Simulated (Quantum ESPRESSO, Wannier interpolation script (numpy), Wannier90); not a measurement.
# Ta: intrinsic spin Hall effect, part 3 of 3

Aim: the intrinsic spin Hall conductivity of Ta and its change with filling.

Quantum ESPRESSO and Wannier90; PBE, plane waves, spinors with spin–orbit coupling; Wannier interpolation.

So far. Step 8 (Berry-phase sums): The model follows the run's bands within 1.5 eV of the Fermi energy to 7.8 meV r.m.s. and 64 meV at worst, inside the 50 and 400 meV that were set as limits. Step 8 (Berry-phase sums): On the meshes from coarse to fine the spin Hall component z:xy at 300 K reads -144, -184 and -148 (hbar/e) S/cm. The last step changes it by about 25 %, so the sum is not converged.

### Step 9. Spin Hall conductivity by postw90

Level of this step: PBE plane-wave DFT on spinors with spin-orbit coupling, PseudoDojo norm-conserving fully relativistic potentials; Wannier interpolation, rigid bands, intrinsic parts (Wannier90).

postw90 gives one component by its own formula, as a check of size and sign.

The input, w.win:

```
(the same file with)
berry = true
berry_task = shc
shc_method = qiao
berry_kmesh = 9 9 9
shc_alpha = 1
shc_beta = 2
shc_gamma = 3
kubo_adpt_smr = false
kubo_smr_fixed_en_width = 0.1
fermi_energy_min = 17.0887
fermi_energy_max = 19.0887
fermi_energy_step = 0.1
```

Run with:

```bash
$ OMP_NUM_THREADS=1 mpirun -n 8 postw90.x w > shc.out
```

Output:

```text
[excerpt: banners, tables of k-points and intermediate centres left out]
                                    SYSTEM
                                    ------
                              Lattice Vectors (Ang)
                    a_1     5.276196   0.000000   0.000000
                    a_2     0.000000   5.276196   0.000000
                    a_3     0.000000   0.000000   5.276196
                   Unit Cell Volume:     146.88000  (Ang^3)
                        Reciprocal-Space Vectors (Ang^-1)
                    b_1     1.190855   0.000000   0.000000
                    b_2     0.000000   1.190855   0.000000
                    b_3     0.000000   0.000000   1.190855
 *----------------------------------------------------------------------------*
 |   Site       Fractional Coordinate          Cartesian Coordinate (Ang)     |
 +----------------------------------------------------------------------------+
 | ta   1   0.00000   0.00000   0.00000   |    0.00000   0.00000   0.00000    |
 | ta   2   0.50000   0.50000   0.50000   |    2.63810   2.63810   2.63810    |
 | ta   3   0.25000   0.00000   0.50000   |    1.31905   0.00000   2.63810    |
 | ta   4   0.75000   0.00000   0.50000   |    3.95715   0.00000   2.63810    |
 | ta   5   0.50000   0.25000   0.00000   |    2.63810   1.31905   0.00000    |
 | ta   6   0.50000   0.75000   0.00000   |    2.63810   3.95715   0.00000    |
 | ta   7   0.00000   0.50000   0.25000   |    0.00000   2.63810   1.31905    |
 | ta   8   0.00000   0.50000   0.75000   |    0.00000   2.63810   3.95715    |
 *----------------------------------------------------------------------------*
 *-------------------------------- POSTW90 -----------------------------------*
 |  Number of Wannier Functions               :               144             |
[... cut ...]
 +----------------------------------------------------------------------------+
 | Completeness relation is fully satisfied [Eq. (B1), PRB 56, 12847 (1997)]  |
 +----------------------------------------------------------------------------+
 |                  b_k Vectors (Ang^-1) and Weights (Ang^2)                  |
 |                  ----------------------------------------                  |
 |            No.         b_k(x)      b_k(y)      b_k(z)        w_b           |
 |            ---        --------------------------------     --------        |
 +----------------------------------------------------------------------------+
 |                           b_k Directions (Ang^-1)                          |
 |                           -----------------------                          |
 |            No.           x           y           z                         |
 |            ---        --------------------------------                     |
 +----------------------------------------------------------------------------+
 Reading restart information from file w.chk :
 written on   at 00:59:29 ... done
 Reading overlaps from w.mmn in get_AA_R
 Reading spin matrices from w.spn in get_SS_R : Created
 Reading spin matrices from w.spn in get_SHC_R : Created
 Reading overlaps from w.mmn in get_SHC_R
 Properties calculated in module  b e r r y
   * Spin Hall Conductivity
     Qiao's SHC (Phys.Rev.B 98.214402)
     Fermi energy scan
 Calculation started
   k-points       wall      diff
 Interpolation grid: 9 9 9
 Using fixed smearing
       fixed smearing width    0.100 eV
 Output data files related to Spin Hall conductivity:
   * w-shc-fermiscan.dat
 All done: postw90 exiting
[key lines of the parts left out:]
|  Fermi energy     :      21 steps from   17.089 to   19.089 eV             |
```

T = 0 K, mesh [9, 9, 9]. The spin Hall conductivity, z:xy by shift of the Fermi energy, zero at the Fermi energy typed for the model:

```
shift of the Fermi energy (eV)  spin Hall conductivity, z:xy ((hbar/e) S/cm)
                        -1.000                                           161
                        -0.900                                          -413
                        -0.800                                          -160
                        -0.700                                          -679
                        -0.600                                          -525
                        -0.500                                          -586
                        -0.400                                          -238
                        -0.300                                          -668
                        -0.200                                          26.1
                        -0.100                                         -80.1
                         0.000                                           -36
                         0.100                                           142
                         0.200                                          -162
                         0.300                                          -189
                         0.400                                         -57.8
                         0.500                                          -940
                         0.600                                          -788
                         0.700                                          -842
                         0.800                                         -1367
                         0.900                                         -1061
                         1.000                                         -1382
```

The scan is centred on the Fermi energy typed for the model. At zero temperature and on this coarse mesh it is a rough check: at zero shift it gives -36, and the dense sum at 300 K gave -148 for this component, at a Fermi energy moved by +24 meV. The two also damp close pairs of states differently (0.1 and 0.02 eV), which matters where spin–orbit splittings are that small.

### Step 10. Results

* spin Hall conductivity z:xy (spin:current,field) at 300 K: -148 (hbar/e) S/cm
* Wannier functions: 144, miss along the path 7.8 meV r.m.s. near the Fermi energy

**Reading.** The spin Hall conductivity z:xy is -148 (hbar/e) S/cm (in doubt, see below). In doubt: the spin Hall value (not converged in the mesh). Only the intrinsic part is computed; wherever there are carriers, scattering adds side-jump and skew parts of either sign. This is not the structure that the element takes at ambient conditions. The atoms were not relaxed.

[Logs and program files are shortened in this print: banners, set-up blocks, solver, clock and traceback lines can be left out without a mark of their own.]

[Logs are printed without paths, hosts, clocks, repeated set-up lines and the standing remarks that a program may print on its own settings, such as how far it seeks lower states.]

[Hosts, paths, dates, database ids (printed as entryN), source tags and the programs' standing remarks are cut or masked in the printed files.]

[Where a cell is said to come from a database of computed structures, the database is the Materials Project.]

[Lattice constants of own cells that a recipe calls measured were typed without a cited source.]

[This study's Quantum ESPRESSO runs used version 7.5.]
